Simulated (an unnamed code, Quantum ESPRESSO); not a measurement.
# Ballistic transmission: O₂ in line between two W chains, part 2 of 4

How well does the junction conduct in the ballistic limit? It is: O₂ in line between two W chains.

Quantum ESPRESSO 7.5; plane-wave DFT, PBE, JTH PAW pseudopotentials; cross-check by the unnamed code with PAW datasets.

So far. Step 2 (Ground state): The run needed 24 iterations to bring the estimated error under 1e-07 Ry; the largest force on any atom, held or free, is 11.18 eV/Å.

## (3) Transmission with pwcond.x

Level of this step: transmission by pwcond, lead and junction from one cell; plane-wave DFT, PBE, JTH PAW pseudopotentials (Quantum ESPRESSO).

prefixt takes both regions from one run: the lead from 0 to bdl, the scattering region from bdl to bds (units of alat). ikind = 1 puts the same lead on both sides. The program's T_tot counts both spins in a run without spin; the tables below give T per spin.

Input file cond.in:

```
&inputcond
  outdir = './out'
  prefixt = 'scf'
  tran_file = 'cond.dat'
  bdl = 0.6000000000
  bds = 4.5100800000
  ikind = 1
  ewind = 4.0
  epsproj = 1e-05
  nz1 = 7
  energy0 = 2.0
  denergy = -0.1
/
1
  0.00000000 0.00000000 1.00000000
41
```

On the command line:

```
OMP_NUM_THREADS=1 mpirun -n 4 pwcond.x -in cond.in > cond.out
```

The log of the run:

```text
[banner, memory and clock lines left out]
Program PWCOND v.7.5 starts

          URL

     ./out/scf.save/
     file W.GGA_PBE-JTH.UPF: wavefunction(s)  5S 6S 5P 6P 5D 0D renormalized
     file O.GGA_PBE-JTH.UPF: wavefunction(s)  0S 2P 0P renormalized

     IMPORTANT: XC functional enforced from input :
     Exchange-correlation= PBE
                           (   1   4   3   4   0   0   0)
     Any further DFT definition will be discarded
     Please, verify this is what you really want

     Check: negative core charge=   -0.000003

     negative rho (up, down):  6.329E-07 0.000E+00
     Reading collected, re-writing distributed wavefunctions

===== INPUT FILE containing all the regions =====

     GEOMETRY:

     lattice parameter (alat)  =      14.1729  a.u.
     the volume                =   12839.9886 (a.u.)^3
     the cross section         =     200.8724 (a.u.)^2
     l of the unit cell        =       4.5101 (alat)
     number of atoms/cell      =           16
     number of atomic types    =            2

     crystal axes: (cart. coord. in units of alat)
               a(1) = (  1.0000  0.0000  0.0000 )
               a(2) = (  0.0000  1.0000  0.0000 )
               a(3) = (  0.0000  0.0000  4.5101 )

   Cartesian axes

     site n.     atom                  positions (alat units)
          1        W      tau(  1)=(  0.5000  0.5000  4.5101  )
          2        W      tau(  2)=(  0.5000  0.5000  0.3000  )
          3        W      tau(  3)=(  0.5000  0.5000  0.6000  )
          4        W      tau(  4)=(  0.5000  0.5000  0.9000  )
          5        W      tau(  5)=(  0.5000  0.5000  1.2000  )
          6        W      tau(  6)=(  0.5000  0.5000  1.5000  )
          7        W      tau(  7)=(  0.5000  0.5000  1.8000  )
          8        O      tau(  8)=(  0.5000  0.5000  2.0184  )
          9        O      tau(  9)=(  0.5000  0.5000  2.1917  )
         10        W      tau( 10)=(  0.5000  0.5000  2.4101  )
         11        W      tau( 11)=(  0.5000  0.5000  2.7101  )
         12        W      tau( 12)=(  0.5000  0.5000  3.0101  )
         13        W      tau( 13)=(  0.5000  0.5000  3.3101  )
         14        W      tau( 14)=(  0.5000  0.5000  3.6101  )
         15        W      tau( 15)=(  0.5000  0.5000  3.9101  )
         16        W      tau( 16)=(  0.5000  0.5000  4.2101  )

     nr1s                      =           64
     nr2s                      =           64
     nr3s                      =          288
     nr1sx                     =           64
     nr2sx                     =           64
     nr3sx                     =          288
     nr1                       =           90
     nr2                       =           90
     nr3                       =          400
     nr1x                      =           90
     nr2x                      =           90
     nr3x                      =          400

 _______________________________
  Radii of nonlocal spheres:

     type       ibeta     ang. mom.          radius (alat units)
       W          1         0                    0.1707
       W          2         0                    0.1707
       W          3         1                    0.1707
       W          4         1                    0.1707
       W          5         2                    0.1707
       W          6         2                    0.1707
       O          1         0                    0.0997
       O          2         0                    0.0997
       O          3         1                    0.0997
       O          4         1                    0.0997
----- General information -----

--- T calc. with identical leads (ikind=1) ---

     nrx                       =           64
     nry                       =           64
     nz1                       =            7

     energy0               =         2.0E+00
     denergy               =        -1.0E-01
     nenergy               =         41
     ecut2d                =         4.5E+01
     ewind                 =         4.0E+00
     epsproj               =         1.0E-05

     number of k_|| points=    1
                       cryst. coord.
        k(    1) = (   0.0000000   0.0000000), wk =   1.0000000
----- Information about left/right lead -----

     nocros                   =           18
     noins                    =           18
     norb                     =           54
     norbf                    =          250
     nrz                      =           38

      iorb      type   ibeta   ang. mom.   m       position (alat)
        1        1       1        0        1   taunew(   1)=(  0.5000  0.5000  0.0000)
        2        1       2        0        1   taunew(   2)=(  0.5000  0.5000  0.0000)
        3        1       3        1        1   taunew(   3)=(  0.5000  0.5000  0.0000)
        4        1       3        1        2   taunew(   4)=(  0.5000  0.5000  0.0000)
        5        1       3        1        3   taunew(   5)=(  0.5000  0.5000  0.0000)
        6        1       4        1        1   taunew(   6)=(  0.5000  0.5000  0.0000)
        7        1       4        1        2   taunew(   7)=(  0.5000  0.5000  0.0000)
        8        1       4        1        3   taunew(   8)=(  0.5000  0.5000  0.0000)
        9        1       5        2        1   taunew(   9)=(  0.5000  0.5000  0.0000)
       10        1       5        2        2   taunew(  10)=(  0.5000  0.5000  0.0000)
       11        1       5        2        3   taunew(  11)=(  0.5000  0.5000  0.0000)
       12        1       5        2        4   taunew(  12)=(  0.5000  0.5000  0.0000)
       13        1       5        2        5   taunew(  13)=(  0.5000  0.5000  0.0000)
       14        1       6        2        1   taunew(  14)=(  0.5000  0.5000  0.0000)
       15        1       6        2        2   taunew(  15)=(  0.5000  0.5000  0.0000)
       16        1       6        2        3   taunew(  16)=(  0.5000  0.5000  0.0000)
       17        1       6        2        4   taunew(  17)=(  0.5000  0.5000  0.0000)
       18        1       6        2        5   taunew(  18)=(  0.5000  0.5000  0.0000)
       19        1       1        0        1   taunew(  19)=(  0.5000  0.5000  0.3000)
       20        1       2        0        1   taunew(  20)=(  0.5000  0.5000  0.3000)
       21        1       3        1        1   taunew(  21)=(  0.5000  0.5000  0.3000)
       22        1       3        1        2   taunew(  22)=(  0.5000  0.5000  0.3000)
       23        1       3        1        3   taunew(  23)=(  0.5000  0.5000  0.3000)
       24        1       4        1        1   taunew(  24)=(  0.5000  0.5000  0.3000)
       25        1       4        1        2   taunew(  25)=(  0.5000  0.5000  0.3000)
[...]
j         i     |T_ij|^2    |R_ij|^2

    1 -->     1     0.00058     0.99942
    1 -->     2     0.00000     0.00000
    1 -->     3     0.00000     0.00000
    1 -->     4     0.00000     0.00000
    1 -->     5     0.00000     0.00000
    1 -->     6     0.00000     0.00000
   Total T_j, R_j =    0.00058  0.99942

    2 -->     1     0.00000     0.00000
    2 -->     2     0.00046     0.99954
    2 -->     3     0.00000     0.00000
    2 -->     4     0.00000     0.00000
    2 -->     5     0.00000     0.00000
    2 -->     6     0.00000     0.00000
   Total T_j, R_j =    0.00046  0.99954

    3 -->     1     0.00000     0.00000
    3 -->     2     0.00000     0.00000
    3 -->     3     0.04104     0.61233
    3 -->     4     0.00000     0.00000
    3 -->     5     0.00000     0.00000
    3 -->     6     0.09257     0.25406
   Total T_j, R_j =    0.13361  0.86639

    4 -->     1     0.00000     0.00000
    4 -->     2     0.00000     0.00000
    4 -->     3     0.00000     0.00000
    4 -->     4     0.12340     0.68902
    4 -->     5     0.00000     0.18758
    4 -->     6     0.00000     0.00000
   Total T_j, R_j =    0.12340  0.87660

    5 -->     1     0.00000     0.00000
    5 -->     2     0.00000     0.00000
    5 -->     3     0.00000     0.00000
    5 -->     4     0.00000     0.18758
    5 -->     5     0.12340     0.68902
    5 -->     6     0.00000     0.00000
   Total T_j, R_j =    0.12340  0.87660

    6 -->     1     0.00000     0.00000
    6 -->     2     0.00000     0.00000
    6 -->     3     0.09298     0.25407
    6 -->     4     0.00000     0.00000
    6 -->     5     0.00000     0.00000
    6 -->     6     0.41698     0.23598
   Total T_j, R_j =    0.50996  0.49004

E-Ef(ev), T(x2 spins) =    1.8000000   1.7828233
[... further energies and points left out ...]
---  E-Ef =   -1.8000000  k =    0.0000000   0.0000000
---  ie =         39  ik =          1
 Nchannels of the left tip =            4
 Right moving states:
   k1(2pi/a)   k2(2pi/a)   E-Ef (eV)
   0.2459410   0.0000015  -1.8000000
   0.3743884  -0.0000190  -1.8000000
   0.3743884  -0.0000190  -1.8000000
   0.3802406  -0.0000067  -1.8000000
 Left moving states:
   k1(2pi/a)   k2(2pi/a)   E-Ef (eV)
  -0.2459410   0.0000015  -1.8000000
  -0.3743885  -0.0000190  -1.8000000
  -0.3743885  -0.0000190  -1.8000000
  -0.3802406  -0.0000067  -1.8000000

 to transmit
 Band j to band i transmissions and reflections:
    j         i     |T_ij|^2    |R_ij|^2

    1 -->     1     0.16038     0.65949
    1 -->     2     0.00000     0.00000
    1 -->     3     0.00000     0.00000
    1 -->     4     0.10658     0.07356
   Total T_j, R_j =    0.26696  0.73304

    2 -->     1     0.00000     0.00000
    2 -->     2     0.19148     0.00032
    2 -->     3     0.00000     0.80820
    2 -->     4     0.00000     0.00000
   Total T_j, R_j =    0.19148  0.80852

    3 -->     1     0.00000     0.00000
    3 -->     2     0.00000     0.80820
    3 -->     3     0.19148     0.00032
    3 -->     4     0.00000     0.00000
   Total T_j, R_j =    0.19148  0.80852

    4 -->     1     0.10649     0.07355
    4 -->     2     0.00000     0.00000
    4 -->     3     0.00000     0.00000
    4 -->     4     0.02954     0.79042
   Total T_j, R_j =    0.13604  0.86396

E-Ef(ev), T(x2 spins) =   -1.8000000   1.5718977
---  E-Ef =   -1.9000000  k =    0.0000000   0.0000000
---  ie =         40  ik =          1
 Nchannels of the left tip =            4
 Right moving states:
   k1(2pi/a)   k2(2pi/a)   E-Ef (eV)
   0.2196849   0.0000014  -1.9000000
   0.3620981  -0.0000189  -1.9000000
   0.3620981  -0.0000189  -1.9000000
   0.3712912  -0.0000066  -1.9000000
 Left moving states:
   k1(2pi/a)   k2(2pi/a)   E-Ef (eV)
  -0.2196849   0.0000014  -1.9000000
  -0.3620982  -0.0000189  -1.9000000
  -0.3620982  -0.0000189  -1.9000000
  -0.3712912  -0.0000066  -1.9000000

 to transmit
 Band j to band i transmissions and reflections:
    j         i     |T_ij|^2    |R_ij|^2

    1 -->     1     0.12473     0.72496
    1 -->     2     0.00000     0.00000
    1 -->     3     0.00000     0.00000
    1 -->     4     0.10466     0.04566
   Total T_j, R_j =    0.22938  0.77062

    2 -->     1     0.00000     0.00000
    2 -->     2     0.18068     0.00027
    2 -->     3     0.00000     0.81905
    2 -->     4     0.00000     0.00000
   Total T_j, R_j =    0.18068  0.81932

    3 -->     1     0.00000     0.00000
    3 -->     2     0.00000     0.81905
    3 -->     3     0.18068     0.00027
    3 -->     4     0.00000     0.00000
   Total T_j, R_j =    0.18068  0.81932

    4 -->     1     0.10627     0.04565
    4 -->     2     0.00000     0.00000
    4 -->     3     0.00000     0.00000
    4 -->     4     0.03744     0.81064
   Total T_j, R_j =    0.14371  0.85629

E-Ef(ev), T(x2 spins) =   -1.9000000   1.4689086
---  E-Ef =   -2.0000000  k =    0.0000000   0.0000000
---  ie =         41  ik =          1
 Nchannels of the left tip =            4
 Right moving states:
   k1(2pi/a)   k2(2pi/a)   E-Ef (eV)
   0.1886871   0.0000013  -2.0000000
   0.3494856  -0.0000187  -2.0000000
   0.3494856  -0.0000187  -2.0000000
   0.3628134  -0.0000065  -2.0000000
 Left moving states:
   k1(2pi/a)   k2(2pi/a)   E-Ef (eV)
  -0.1886871   0.0000013  -2.0000000
  -0.3494856  -0.0000187  -2.0000000
  -0.3494856  -0.0000187  -2.0000000
  -0.3628134  -0.0000065  -2.0000000

 to transmit
 Band j to band i transmissions and reflections:
    j         i     |T_ij|^2    |R_ij|^2

    1 -->     1     0.08914     0.78617
    1 -->     2     0.00000     0.00000
    1 -->     3     0.00000     0.00000
    1 -->     4     0.09774     0.02694
   Total T_j, R_j =    0.18688  0.81312

    2 -->     1     0.00000     0.00000
    2 -->     2     0.17029     0.00022
    2 -->     3     0.00000     0.82948
    2 -->     4     0.00000     0.00000
   Total T_j, R_j =    0.17029  0.82971

    3 -->     1     0.00000     0.00000
    3 -->     2     0.00000     0.82948
    3 -->     3     0.17029     0.00022
    3 -->     4     0.00000     0.00000
   Total T_j, R_j =    0.17029  0.82971

    4 -->     1     0.09786     0.02694
    4 -->     2     0.00000     0.00000
    4 -->     3     0.00000     0.00000
    4 -->     4     0.04667     0.82853
   Total T_j, R_j =    0.14453  0.85547

E-Ef(ev), T(x2 spins) =   -2.0000000   1.3439944
   T_tot     2.00000      0.14951E+01
   T_tot     1.90000      0.16657E+01
   T_tot     1.80000      0.17828E+01
   T_tot     1.70000      0.18691E+01
   T_tot     1.60000      0.19364E+01
   T_tot     1.50000      0.19914E+01
   T_tot     1.40000      0.20400E+01
   T_tot     1.30000      0.20971E+01
   T_tot     1.20000      0.19313E+01
   T_tot     1.10000      0.20880E+01
   T_tot     1.00000      0.21242E+01
   T_tot     0.90000      0.21518E+01
   T_tot     0.80000      0.21763E+01
   T_tot     0.70000      0.21989E+01
   T_tot     0.60000      0.22201E+01
   T_tot     0.50000      0.22399E+01
   T_tot     0.40000      0.22584E+01
   T_tot     0.30000      0.22774E+01
   T_tot     0.20000      0.22951E+01
   T_tot     0.10000      0.23122E+01
   T_tot    -0.00000      0.23261E+01
   T_tot    -0.10000      0.23343E+01
   T_tot    -0.20000      0.23515E+01
   T_tot    -0.30000      0.23052E+01
   T_tot    -0.40000      0.23149E+01
   T_tot    -0.50000      0.23272E+01
   T_tot    -0.60000      0.24162E+01
   T_tot    -0.70000      0.19815E+01
   T_tot    -0.80000      0.20678E+01
   T_tot    -0.90000      0.21484E+01
   T_tot    -1.00000      0.21196E+01
   T_tot    -1.10000      0.20837E+01
   T_tot    -1.20000      0.20378E+01
   T_tot    -1.30000      0.19805E+01
   T_tot    -1.40000      0.19119E+01
   T_tot    -1.50000      0.18338E+01
   T_tot    -1.60000      0.17498E+01
   T_tot    -1.70000      0.16628E+01
   T_tot    -1.80000      0.15719E+01
   T_tot    -1.90000      0.14689E+01
   T_tot    -2.00000      0.13440E+01

Note: The following floating-point exceptions are signalling: IEEE_UNDERFLOW_FLAG
Note: The following floating-point exceptions are signalling: IEEE_UNDERFLOW_FLAG
Note: The following floating-point exceptions are signalling: IEEE_UNDERFLOW_FLAG
Note: The following floating-point exceptions are signalling: IEEE_UNDERFLOW_FLAG
```

Numbers from this step:

- lead channels at the Fermi level, one spin: 6
- transmission at the Fermi level, one spin: 1.163
- conductance: 1.163 G₀

Per spin. Open channels against energy, zero at the Fermi level:

energy (eV), open channels and a bar from the least value:
```
    -2.00       4.00 
    -1.90       4.00 
    -1.70       4.00 
    -1.60       4.00 
    -1.40       4.00 
    -1.30       4.00 
    -1.20       4.00 
    -1.00       4.00 
    -0.90       4.00 
    -0.80       4.00 
    -0.60       6.00 ##############################
    -0.50       6.00 ##############################
    -0.30       6.00 ##############################
    -0.20       6.00 ##############################
    -0.10       6.00 ##############################
     0.00       6.00 ##############################
     0.10       6.00 ##############################
     0.20       6.00 ##############################
     0.30       6.00 ##############################
     0.50       6.00 ##############################
     0.60       6.00 ##############################
     0.80       6.00 ##############################
     0.90       6.00 ##############################
     1.00       6.00 ##############################
     1.20       6.00 ##############################
     1.30       6.00 ##############################
     1.40       6.00 ##############################
     1.60       6.00 ##############################
     1.70       6.00 ##############################
     1.90       6.00 ##############################
     2.00       4.00
```

Per spin. Transmission against energy, zero at the Fermi level:

```csv
energy (eV),transmission
-2.00,0.672
-1.90,0.734
-1.70,0.831
-1.60,0.875
-1.40,0.956
-1.30,0.990
-1.20,1.02
-1.00,1.06
-0.90,1.07
-0.80,1.03
-0.60,1.21
-0.50,1.16
-0.30,1.15
-0.20,1.18
-0.10,1.17
0.00,1.16
0.10,1.16
0.20,1.15
0.30,1.14
0.50,1.12
0.60,1.11
0.80,1.09
0.90,1.08
1.00,1.06
1.20,0.966
1.30,1.05
1.40,1.02
1.60,0.968
1.70,0.935
1.90,0.833
2.00,0.748
```

The run is unpolarised; a magnetic state was not tried, may lie lower and would change T.

At no point does T exceed the number of channels.

[end of part 2 of 4]

[Logs are printed without paths, hosts, clocks, repeated set-up lines and the standing remarks that a program may print on its own settings, such as how far it seeks lower states.]

[Hosts, paths, dates, database ids (printed as entryN), source tags and the programs' standing remarks are cut or masked in the printed files.]

[Maps of the electrostatic potential energy from the unnamed code leave out the sawtooth potential of an applied field or a dipole correction, so their vacuum need not be flat; planar profiles and work functions include it.]
